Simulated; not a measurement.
Entries from a set of simulations; values are calculated unless marked as measured.

```
! title: Li(100) / 5.5 Å vacuum / Pb(100) under bias
! method: plane-wave DFT, LDA, PAW files; density and current solved under bias between two reservoirs (Landauer), atoms on ideal sites; PAW set soft_1 (and 1 further level or step)
! program: unnamed code
! settings of one run: cutoff 420 eV, 6×6×1 k-mesh, Fermi-Dirac occupations, smearing width 0.1 eV, left face Li(100), right face Pb(100), gap 5.5 A, plane to plane, PAW set soft 1
! cost: 1 run, 13 min in all on 4 threads of Arm Neoverse V1, shared host (the runs of this entry)
! notes: The program’s warnings: xc potential rough in thin density. On every other k-point the current differs by up to 8.8 % (at -0.3 V), a sign, though no proof, that the mesh serves. Spin-orbit coupling is left out, which matters for Pb.
! conductance at 0 V: 5.9e13 S/m²
! current density at -0.6 V: -3.95e13 A/m²
! current density at -0.3 V: -1.85e13 A/m²
! current density at 0.3 V: 1.71e13 A/m²
! current density at 0.6 V: 3.34e13 A/m²
! voltage drop at 0.6 V: 0.575 V
CELL_PARAMETERS angstrom
3.51000 0.00000 0.00000
0.00000 3.51000 0.00000
0.00000 0.00000 64.47626
ATOMIC_POSITIONS crystal
Li 0.00000 0.00000 0.10857
Li 0.50000 0.50000 0.13579
Li 0.00000 0.00000 0.16301
Li 0.50000 0.50000 0.19023
Li 0.00000 0.00000 0.21744
Li 0.50000 0.50000 0.24466
Li 0.00000 0.00000 0.27188
Li 0.50000 0.50000 0.29910
Li 0.00000 0.00000 0.32632
Li 0.50000 0.50000 0.35354
Li 0.00000 0.00000 0.38076
Li 0.50000 0.50000 0.40798
Li 0.00000 0.00000 0.43520
Li 0.50000 0.50000 0.46242
Pb 0.50000 0.50000 0.54772
Pb 0.00000 0.00000 0.58591
Pb 0.50000 0.50000 0.62410
Pb 0.00000 0.00000 0.66229
Pb 0.50000 0.50000 0.70048
Pb 0.00000 0.00000 0.73867
Pb 0.50000 0.50000 0.77686
Pb 0.00000 0.00000 0.81505
Pb 0.50000 0.50000 0.85324
Pb 0.00000 0.00000 0.89143
```

[Logs are printed without paths, hosts, clocks, repeated set-up lines and the standing remarks that a program may print on its own settings, such as how far it seeks lower states.]

[Hosts, paths, dates, database ids (printed as entryN), source tags and the programs' standing remarks are cut or masked in the printed files.]
